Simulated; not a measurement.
# The 1T-NiS2 monolayer between two gates

Wanted: Fermi level and gate voltage of the 1T-NiS2 monolayer as it is charged.

Main program and level: unnamed code; plane-wave DFT, PBE-D3(BJ), built-in PAW.

## 1. The structure

The cell holds 3 atoms: 2 S and 1 Ni. Its edges and angles: a = 3.350 Å, b = 3.350 Å, c = 35.037 Å, α = 90.0°, β = 90.0°, γ = 120.0°. Vacuum lies along c.

## 2. Relaxation

The starting cell is a guess, so the in-plane lattice and the atoms are relaxed first, with the slab cut off from its images along the normal.

Contents of input.yaml:

```yaml
crystal:
  lattice:
    - [3.35, 0.0, 0.0]
    - [-1.675, 2.9011851027, 0.0]
    - [0.0, 0.0, 35.0374127393]
  atoms:
    - { symbol: S, position: [0.6666666667, 0.3333333333, 0.4709251828] }
    - { symbol: Ni, position: [0.0, 0.0, 0.5] }
    - { symbol: S, position: [0.3333333333, 0.6666666667, 0.5290748172] }
  periodic: [true, true, false]
kpoints:
  mp_grid: { grid: [12, 12, 1] }
hamiltonian:
  xc: pbe
  dispersion: d3bj
scf:
  occupations: { method: fermi_dirac, width: 0.05 }
  convergence: { dr2_threshold: 1.0e-09 }
relax:
  f_tol: 0.004
  max_steps: 90
  cell: {}
output:
  write_potential: true
  write_density: true
  volumetric_format: npy
```

Run with:

```sh
$ dft run input.yaml --threads 4 --pin off --max-ram 8192MiB --backend cpu --events-out ev --progress --plain --runs-dir out
```

Numbers of over 12 decimals in the logs are rounded to 6 here.

Output:

```text
Warning: relax.cell: scf.convergence.dr2_threshold = 1e-9 eV is looser than the 2.0704032981e-10 eV advised for a relaxation that steers and ends on the stress (1e-10 eV for each atom of the cell: 3, times the square of relax.cell.stress_2d_tol = 0.05 N/m over 12.0 Å (the atoms' height at the walk's start and 5 Å past either face), 4.154e-2 GPa, over a crystal's default 0.05). What an SCF threshold leaves in a stress goes as its square root, and in the free energy as the threshold itself, and one threshold admits the most on a small cell: [figures from the program's tests cut] Set scf.convergence.dr2_threshold to 2.0704032981e-10 eV or tighter. [rest of the remark cut]
Engine: dft, aarch64-unknown-linux-gnu
Pseudopotentials: kind: paw
Pseudopotential: S, paw, valence charge 6, recommended cutoff 420 eV (normal), S.paw
Pseudopotential: Ni, paw, valence charge 18, recommended cutoff 420 eV (normal), Ni.paw
Functional definition: PBE
  parameter kappa = 0.804
  parameter beta = 0.066725
  exchange = pbe_x(kappa = kappa, mu = beta*pi^2/3)
  correlation = pbe_c(beta = beta)
Crystal: 3 atoms, lattice volume = 340.528 Å³
Basis set: ecut = 420 eV, 6753 PW (Γ), exchange–correlation on 48×48×480 points (8 copies of the dense FFT grid, shifted against one another)
Bands: 19, of which v1, the nominal top of the filled ones, is band 15 counted from 1 (14 counted from 0)
Symmetry: 12 space group operations
Space group: P-3m1 (ITA 164), of the structure as read, at distance tolerance 7.0e-5 Å
k-points: 19 of 144
Non-local potential: S, projectors of the file, l = 0: 2, l = 1: 2, l = 2: 2
Non-local potential: Ni, projectors of the file, l = 0: 3, l = 1: 2, l = 2: 3, l = 3: 1
PAW form: soft (Blöchl's): semilocal exchange-correlation on the pseudo side does not see the compensation charge
PAW one-centre angular grid: S, 110 points (default); XC on 64 Gauss nodes
PAW one-centre angular grid: Ni, 590 points (default); XC on 64 Gauss nodes
Initial density: superposition of atomic densities (neutral atoms: chi_scale 0, normalization atom), corrected by the library's trained network
Initial wavefunctions: pseudopotential atomic-orbital guess
Functional: x = pbe(κ = 0.804, μ = 0.219515), c = pbe(β = 0.066725)
SCF iter   1: F=—  HF=-7644.989290 eV  |F-HF|=—  |Δ(HF+E_count)|=         —  Δρ=2.65e-3  dr2=1.68e-2  ethr=1.77e-3  ⟨swp⟩=13.8  Hψ=3288  notcnv=0
preconditioner: auto → Resta (q_TF=auto, 1.820 Å⁻¹)  ε∞=2.1  [insulator: Δε(μ)=0.510 eV  Ē_g=9.020 eV  σ=0.050 eV  W_gap=0.99  n_scr=20 (ndim 8)  ℏωp=9.4 eV  f_vac=0.827  D(μ)=0.03/eV (n_scr^D=0)  ε∞_Penn≈2.1  vacuum switching on, ρ_ref=5.9e-3 e/Å³]
SCF iter   2: F=—  HF=-7644.997308 eV  |F-HF|=—  |Δ(HF+E_count)|=   8.02e-3  Δρ=6.19e-3  dr2=1.00e-1  ethr=5.60e-5  ⟨swp⟩=3.4  Hψ=1115  notcnv=0
preconditioner: auto → LDOS  [insulator: Δε(μ)=0.420 eV  Ē_g=9.060 eV  σ=0.050 eV  W_gap=0.97  n_scr=20 (ndim 8)  ℏωp=9.4 eV  f_vac=0.828  D(μ)=0.07/eV (n_scr^D=2)  ε∞_Penn≈2.1  β→1.0]
SCF iter   3: F=—  HF=-7644.989151 eV  |F-HF|=—  |Δ(HF+E_count)|=   8.16e-3  Δρ=2.13e-3  dr2=1.17e-2  ethr=5.60e-5  ⟨swp⟩=3.2  Hψ=773  notcnv=0
SCF iter   4: F=—  HF=-7644.987910 eV  |F-HF|=—  |Δ(HF+E_count)|=   1.24e-3  Δρ=1.35e-4  dr2=4.49e-5  ethr=3.91e-5  ⟨swp⟩=2.7  Hψ=627  notcnv=0
SCF iter   5: F=—  HF=-7644.987973 eV  |F-HF|=—  |Δ(HF+E_count)|=   6.25e-5  Δρ=1.08e-4  dr2=2.32e-5  ethr=1.50e-7  ⟨swp⟩=3.4  Hψ=913  notcnv=0
SCF iter   6: F=—  HF=-7644.987964 eV  |F-HF|=—  |Δ(HF+E_count)|=   8.48e-6  Δρ=5.00e-5  dr2=4.73e-6  ethr=7.72e-8  ⟨swp⟩=2.7  Hψ=606  notcnv=0
SCF iter   7: F=—  HF=-7644.987958 eV  |F-HF|=—  |Δ(HF+E_count)|=   6.39e-6  Δρ=1.65e-5  dr2=5.14e-7  ethr=1.58e-8  ⟨swp⟩=2.5  Hψ=656  notcnv=0
SCF iter   8: F=—  HF=-7644.987928 eV  |F-HF|=—  |Δ(HF+E_count)|=   3.01e-5  Δρ=2.47e-6  dr2=1.34e-8  ethr=1.71e-9  ⟨swp⟩=3.0  Hψ=778  notcnv=0
SCF iter   9: F=-7644.987928 eV  HF=-7644.987928 eV  |F-HF|=6.80e-10  |Δ(HF+E_count)|=   3.91e-9  Δρ=1.40e-7  dr2=7.19e-11  ethr=3.33e-12  ⟨swp⟩=10.9  Hψ=3601  notcnv=0
SCF 1 converged in 9 iterations: F = -7644.987928 eV  dr2 = 7.19e-11
  greatest PAW one-centre occupation: 1.000 electrons in one spin orbital (limit 2), on the Ni atom at site 1 (counted from 0), in its partial waves of l = 1
relax step   1: F+E_penalty+E_count = -7644.98792786 eV  Δ(F+E_penalty+E_count) = +0.000e0 eV  max|allowed force component| = 1.949e0 eV/Å  Δτ_max = 0.0000 Å  P = +4.377 N/m  Ω = 340.528 Å³  fix = [c, alpha, beta]  reactions: c +0.000 N/m  (9 SCF iters, accepted)
Crystal: 3 atoms, lattice volume = 332.223 Å³
Basis set: ecut = 420 eV, 6597 PW (Γ), exchange–correlation on 48×48×480 points (8 copies of the dense FFT grid, shifted against one another)
Initial density: handed on by an earlier stage of this run
Initial wavefunctions: those handed on with the density
iter 1 solved again at ethr=1.23e-4 eV; its pass at ethr=3.10e-3 eV (dr2=3.68e-2 eV) is discarded
SCF iter   1: F=—  HF=-7645.254906 eV  |F-HF|=—  |Δ(HF+E_count)|=         —  Δρ=5.78e-3  dr2=3.77e-2  ethr=1.23e-4  ⟨swp⟩=3.2  Hψ=2967  notcnv=0
preconditioner: auto → Resta (q_TF=auto, 1.827 Å⁻¹)  ε∞=2.2  [insulator: Δε(μ)=0.694 eV  Ē_g=8.772 eV  σ=0.050 eV  W_gap=1.00  n_scr=20 (ndim 8)  ℏωp=9.6 eV  f_vac=0.821  D(μ)=0.00/eV (n_scr^D=0)  ε∞_Penn≈2.2  vacuum switching on, ρ_ref=5.6e-3 e/Å³]
SCF iter   2: F=—  HF=-7645.264800 eV  |F-HF|=—  |Δ(HF+E_count)|=   9.89e-3  Δρ=8.33e-3  dr2=1.68e-1  ethr=1.23e-4  ⟨swp⟩=2.3  Hψ=617  notcnv=0  recentre
SCF iter   3: F=—  HF=-7645.252911 eV  |F-HF|=—  |Δ(HF+E_count)|=   1.19e-2  Δρ=4.70e-3  dr2=4.02e-2  ethr=1.23e-4  ⟨swp⟩=3.8  Hψ=952  notcnv=0
SCF iter   4: F=—  HF=-7645.248528 eV  |F-HF|=—  |Δ(HF+E_count)|=   4.38e-3  Δρ=1.90e-3  dr2=3.25e-3  ethr=1.23e-4  ⟨swp⟩=2.5  Hψ=505  notcnv=0
SCF iter   5: F=—  HF=-7645.248712 eV  |F-HF|=—  |Δ(HF+E_count)|=   1.84e-4  Δρ=1.13e-3  dr2=2.79e-3  ethr=1.08e-5  ⟨swp⟩=3.0  Hψ=734  notcnv=0
SCF iter   6: F=—  HF=-7645.248412 eV  |F-HF|=—  |Δ(HF+E_count)|=   3.00e-4  Δρ=2.99e-4  dr2=1.47e-4  ethr=9.30e-6  ⟨swp⟩=1.5  Hψ=410  notcnv=0
SCF iter   7: F=—  HF=-7645.248401 eV  |F-HF|=—  |Δ(HF+E_count)|=   1.12e-5  Δρ=2.65e-5  dr2=1.59e-6  ethr=4.91e-7  ⟨swp⟩=2.8  Hψ=719  notcnv=0
SCF iter   8: F=—  HF=-7645.248370 eV  |F-HF|=—  |Δ(HF+E_count)|=   3.11e-5  Δρ=3.88e-6  dr2=4.78e-8  ethr=5.30e-9  ⟨swp⟩=3.3  Hψ=770  notcnv=0
SCF iter   9: F=—  HF=-7645.248370 eV  |F-HF|=—  |Δ(HF+E_count)|=   5.34e-8  Δρ=9.13e-7  dr2=1.50e-9  ethr=1.59e-10  ⟨swp⟩=3.2  Hψ=798  notcnv=0
[...]
SCF iter   1: F=—  HF=-7645.267660 eV  |F-HF|=—  |Δ(HF+E_count)|=         —  Δρ=1.37e-3  dr2=2.11e-3  ethr=6.98e-6  ⟨swp⟩=3.7  Hψ=2794  notcnv=0
preconditioner: auto → Resta (q_TF=auto, 1.828 Å⁻¹)  ε∞=2.2  [insulator: Δε(μ)=0.516 eV  Ē_g=8.661 eV  σ=0.050 eV  W_gap=0.99  n_scr=20 (ndim 8)  ℏωp=9.6 eV  f_vac=0.820  D(μ)=0.02/eV (n_scr^D=0)  ε∞_Penn≈2.2  vacuum switching on, ρ_ref=5.4e-3 e/Å³]
SCF iter   2: F=—  HF=-7645.267569 eV  |F-HF|=—  |Δ(HF+E_count)|=   9.05e-5  Δρ=1.33e-3  dr2=3.76e-3  ethr=6.98e-6  ⟨swp⟩=2.2  Hψ=493  notcnv=0
SCF iter   3: F=—  HF=-7645.268310 eV  |F-HF|=—  |Δ(HF+E_count)|=   7.40e-4  Δρ=2.08e-3  dr2=1.18e-2  ethr=6.98e-6  ⟨swp⟩=3.2  Hψ=770  notcnv=0  recentre
SCF iter   4: F=—  HF=-7645.267195 eV  |F-HF|=—  |Δ(HF+E_count)|=   1.11e-3  Δρ=1.87e-4  dr2=5.54e-5  ethr=6.98e-6  ⟨swp⟩=2.8  Hψ=650  notcnv=0
SCF iter   5: F=—  HF=-7645.267228 eV  |F-HF|=—  |Δ(HF+E_count)|=   3.27e-5  Δρ=6.61e-5  dr2=1.14e-5  ethr=1.85e-7  ⟨swp⟩=3.3  Hψ=766  notcnv=0
SCF iter   6: F=—  HF=-7645.267231 eV  |F-HF|=—  |Δ(HF+E_count)|=   3.21e-6  Δρ=6.98e-6  dr2=1.59e-7  ethr=3.79e-8  ⟨swp⟩=2.3  Hψ=567  notcnv=0
SCF iter   7: F=—  HF=-7645.267203 eV  |F-HF|=—  |Δ(HF+E_count)|=   2.82e-5  Δρ=1.61e-6  dr2=8.67e-9  ethr=5.30e-10  ⟨swp⟩=3.4  Hψ=841  notcnv=0
SCF iter   8: F=—  HF=-7645.267203 eV  |F-HF|=—  |Δ(HF+E_count)|=   2.10e-8  Δρ=6.24e-7  dr2=1.12e-9  ethr=2.89e-11  ⟨swp⟩=3.2  Hψ=727  notcnv=0
SCF iter   9: F=-7645.267203 eV  HF=-7645.267203 eV  |F-HF|=2.33e-10  |Δ(HF+E_count)|=   1.74e-9  Δρ=1.67e-7  dr2=8.12e-11  ethr=3.33e-12  ⟨swp⟩=10.6  Hψ=2643  notcnv=0
SCF 3 converged in 9 iterations: F = -7645.267203 eV  dr2 = 8.12e-11
relax step   3: F+E_penalty+E_count = -7645.26720290 eV  Δ(F+E_penalty+E_count) = -1.883e-2 eV  max|allowed force component| = 5.998e-2 eV/Å  Δτ_max = 0.0353 Å  P = +0.467 N/m  Ω = 331.864 Å³  energy of the carried Pulay correction = +2.100e-4 eV  fix = [c, alpha, beta]  reactions: c +0.000 N/m  (9 SCF iters, accepted)
[...]
relax step   4: F+E_penalty+E_count = -7645.26792600 eV  Δ(F+E_penalty+E_count) = -7.231e-4 eV  max|allowed force component| = 4.022e-3 eV/Å  Δτ_max = 0.0016 Å  P = +0.102 N/m  Ω = 333.156 Å³  energy of the carried Pulay correction = +1.784e-4 eV  fix = [c, alpha, beta]  reactions: c +0.000 N/m  (7 SCF iters, accepted)
[...]
relax step   5: F+E_penalty+E_count = -7645.26796003 eV  Δ(F+E_penalty+E_count) = -3.404e-5 eV  max|allowed force component| = 4.585e-4 eV/Å  Δτ_max = 0.0008 Å  P = +0.009 N/m  Ω = 333.647 Å³  energy of the carried Pulay correction = +1.663e-4 eV  fix = [c, alpha, beta]  reactions: c +0.000 N/m  (7 SCF iters, accepted)
Initial wavefunctions: pseudopotential atomic-orbital guess (no wavefunctions were taken with the density)
iter 1 solved again at ethr=4.20e-7 eV; its pass at ethr=3.10e-3 eV (dr2=1.26e-4 eV) is discarded
SCF iter   1: F=—  HF=-7645.267838 eV  |F-HF|=—  |Δ(HF+E_count)|=         —  Δρ=5.74e-6  dr2=1.84e-8  ethr=4.20e-7  ⟨swp⟩=5.3  Hψ=4708  notcnv=0
eigensolver tolerance schedule: the retry pair's looser diagonalisation over-reported the residual by 6831.43 of it (diagonalisation noise at 12.40 of the residual, at the tolerance the schedule requests for it); recorded, not acted on — ethr = c·dr2/N_el stays at c = 1.0e-1
preconditioner: auto → Resta (q_TF=auto, 1.826 Å⁻¹)  ε∞=2.2  [insulator: Δε(μ)=0.526 eV  Ē_g=8.635 eV  σ=0.050 eV  W_gap=0.99  n_scr=20 (ndim 8)  ℏωp=9.5 eV  f_vac=0.821  D(μ)=0.02/eV (n_scr^D=0)  ε∞_Penn≈2.2  vacuum switching on, ρ_ref=5.4e-3 e/Å³]
SCF iter   2: F=—  HF=-7645.267835 eV  |F-HF|=—  |Δ(HF+E_count)|=   2.73e-6  Δρ=1.02e-5  dr2=2.56e-7  ethr=6.15e-11  ⟨swp⟩=5.8  Hψ=1407  notcnv=0
SCF iter   3: F=—  HF=-7645.267835 eV  |F-HF|=—  |Δ(HF+E_count)|=   1.67e-7  Δρ=2.62e-5  dr2=1.83e-6  ethr=6.15e-11  ⟨swp⟩=3.2  Hψ=818  notcnv=0  recentre
SCF iter   4: F=—  HF=-7645.267835 eV  |F-HF|=—  |Δ(HF+E_count)|=   1.75e-7  Δρ=1.09e-6  dr2=1.59e-9  ethr=6.15e-11  ⟨swp⟩=3.1  Hψ=826  notcnv=0
SCF iter   5: F=-7645.267835 eV  HF=-7645.267835 eV  |F-HF|=4.58e-10  |Δ(HF+E_count)|=  8.84e-10  Δρ=4.08e-7  dr2=1.99e-10  ethr=3.33e-12  ⟨swp⟩=15.6  Hψ=3313  notcnv=0
SCF 6 converged in 5 iterations: F = -7645.267835 eV  dr2 = 1.99e-10
relax step   6: F+E_penalty+E_count = -7645.26783495 eV  Δ(F+E_penalty+E_count) = +1.251e-4 eV  max|allowed force component| = 3.718e-4 eV/Å  Δτ_max = 0.0000 Å  P = +0.007 N/m  Ω = 333.647 Å³  fix = [c, alpha, beta]  reactions: c +0.000 N/m  stress off target by 7.18e-3 N/m on what of the cell is left free  SCF on the basis re-selected at this cell (its energy is not comparable with the rows above)  (5 SCF iters)
basis re-selected at this cell: Δ(F+E_penalty+E_count) = +1.251e-4 eV, ΔP = -0.002 N/m vs the last step (what re-selecting the basis moved, of the pressure what is left beyond the Pulay correction that the steps carried, after the strain that the cell walked since its last selection, with what the two solves' SCF thresholds leave and, on support functions, any second-order correction that the steps lacked; it is no m [...]
WARN: The output density's exchange-correlation potential varies sharply where the density is thin. Do not read a vacuum level from v_tot or v_xc, or from such a field of the output density. On a cell that repeats whose density bears no net charge and no dipole along the vacuum's axis use v_es (v_loc + v_h of the components); under efield.dipole_correction with no amplitude use v_es + v_field, which holds any externa [...]
SCF converged after 5 iterations
Free energy (F): -7645.267835 eV
Harris-Foulkes:  -7645.267835 eV  (|F-HF|=4.58e-10)
Internal energy: -7645.267553 eV  (E = F + TS)
E sigma→0 (E₀):  -7645.267694 eV
Entropy (-TS):   -0.000282 eV (-0.094 meV/atom)
Fermi energy:    -5.497309 eV
--- Per-component energies (eV) ---
  E_band       = -872.941964
  E_kinetic    = 494.131127
  E_local      = -71023.558869  (includes V_loc(G=0)·N_el)
  E_nonlocal   = 687.296128
  E_hartree    = 34889.692967
  E_xc         = -278.798686
  E_vxc        = -283.953412  (∫ρ·V_xc dr)
  E_paw        = -2825.443536  (= ΣΔE_a)
  E_vpaw       = -526.242163  (= ΣTr[D̂ρ^β])
  E_aug_tail   = 0.000544  (compensation charges beyond the density's cutoff)
  E_ewald      = 30412.136558
  E_disp       = -0.723786  (pairwise vdW)
  E_smearing   = -0.000282  (= −TS)
  E_closure    = -0.000000  (closes the sum)
  Σ components = -7645.267835   (vs F -7645.267835, Δ=0.00e0)
--- Forces (eV/Å), atoms counted from 1 ---
  atom   1  S     -0.00000000     0.00000000     0.00037176
  atom   2  Ni     0.00000000     0.00000000     0.00000000
  atom   3  S     -0.00000000     0.00000000    -0.00037176
  max |Σ_I F_I| component: 2.31e-18 eV/Å
--- 2D stress c σ (N/m, compression-positive) ---
        0.007184       0.000000       0.000000
       -0.000000       0.007184      -0.000000
        0.000000      -0.000000       0.000000
  P = ½ c Tr σ = 0.0072 N/m
--- Band table (eV; the first three rows and the last of 19) ---
  k-point 0: bands = [... 11 lower, -7.1560, -6.5891, -5.7315, -5.7315, -3.8556, -3.8556, -0.5805, -0.4342]
  k-point 1: bands = [... 11 lower, -7.2533, -6.4570, -6.0268, -5.8159, -4.2283, -3.9149, -0.4406, -0.3051]
  k-point 2: bands = [... 11 lower, -7.5422, -6.5385, -6.1652, -6.0847, -4.9498, -4.0164, -0.0728, 0.0248]
  k-point 18: bands = [... 11 lower, -8.7826, -8.0328, -7.2083, -7.2083, -4.9234, -4.9234, 1.1871, 2.8882]
  the weakly bound empty levels are not read free of the cell's end (no_gap_told)
--- Relaxed structure (5 steps of the walk, 5 accepted, 1 SCFs on fresh bases) ---
  F+E_penalty+E_count = -7645.26783495 eV   max|allowed force component| = 3.718e-4 eV/Å   (the final SCF, on the basis selected at the relaxed cell)
  cell:  # Å, volume = 333.6469 Å³
    - [3.315983, 0, 0]
    - [-1.657991, 2.871725, 0]
    - [0, 0, 35.0374127393]
  atoms:
    - { symbol: S, position: [0.666667, 0.333333, 0.466331] }
    - { symbol: Ni, position: [0, 0, 0.500000] }
    - { symbol: S, position: [0.333333, 0.666667, 0.533669] }
```

Run time: 12 s. Hardware: 4 threads of Arm Neoverse V1, shared host; peak memory 0.66 GiB.

This run has no spin polarisation, although Ni can carry a moment.

The steps of the relaxation:

```
step  energy less that of the first step (eV)  largest force component (eV/Å)  volume (Å³)
   1                                   0.0000                          1.9490       340.53
   2                                  -0.2604                          0.4965       332.22
   3                                  -0.2793                          0.0600       331.86
   4                                  -0.2800                          0.0040       333.16
   5                                  -0.2800                          0.0005       333.65
  6*                                  -0.2799                          0.0004       333.65
```

Relaxation steps marked * repeat the geometry before them on a plane-wave basis chosen anew for their cell, so energy and pressure can jump there.

Forces are held to the 12 operations that the run works with; a distortion that breaks them can't arise in this run.

```
cell as run  before  after  change
      a (Å)   3.350  3.316  -1.0 %
      b (Å)   3.350  3.316  -1.0 %
```

The atoms that moved most (Å, along periodic axes as changes of fractional coordinates times the final cell, across vacuum about the mean position):

```
atom     dx     dy      dz  length
  S1  0.000  0.000  -0.161   0.161
  S3  0.000  0.000   0.161   0.161
```

Final coordinates:

```xyz
3
Lattice="3.3160 0.0000 0.0000 -1.6580 2.8717 0.0000 0.0000 0.0000 35.0374" Properties=species:S:1:pos:R:3
S     1.6580    0.9572   16.3390
Ni    0.0000    0.0000   17.5187
S     0.0000    1.9145   18.6984
```

This step gave:

| Property | Result |
| --- | --- |
| energy at zero smearing | -7645.2677 eV |

The lattice constant a goes from 3.350 to 3.316 Å.

(Continued in part 2 of 3.)

[Logs are printed without paths, hosts, clocks, repeated set-up lines and the standing remarks that a program may print on its own settings, such as how far it seeks lower states.]

[Hosts, paths, dates, database ids (printed as entryN), source tags and the programs' standing remarks are cut or masked in the printed files.]

[Maps of the electrostatic potential energy from the program leave out the sawtooth potential of an applied field or a dipole correction, so their vacuum need not be flat; planar profiles and work functions include it.]
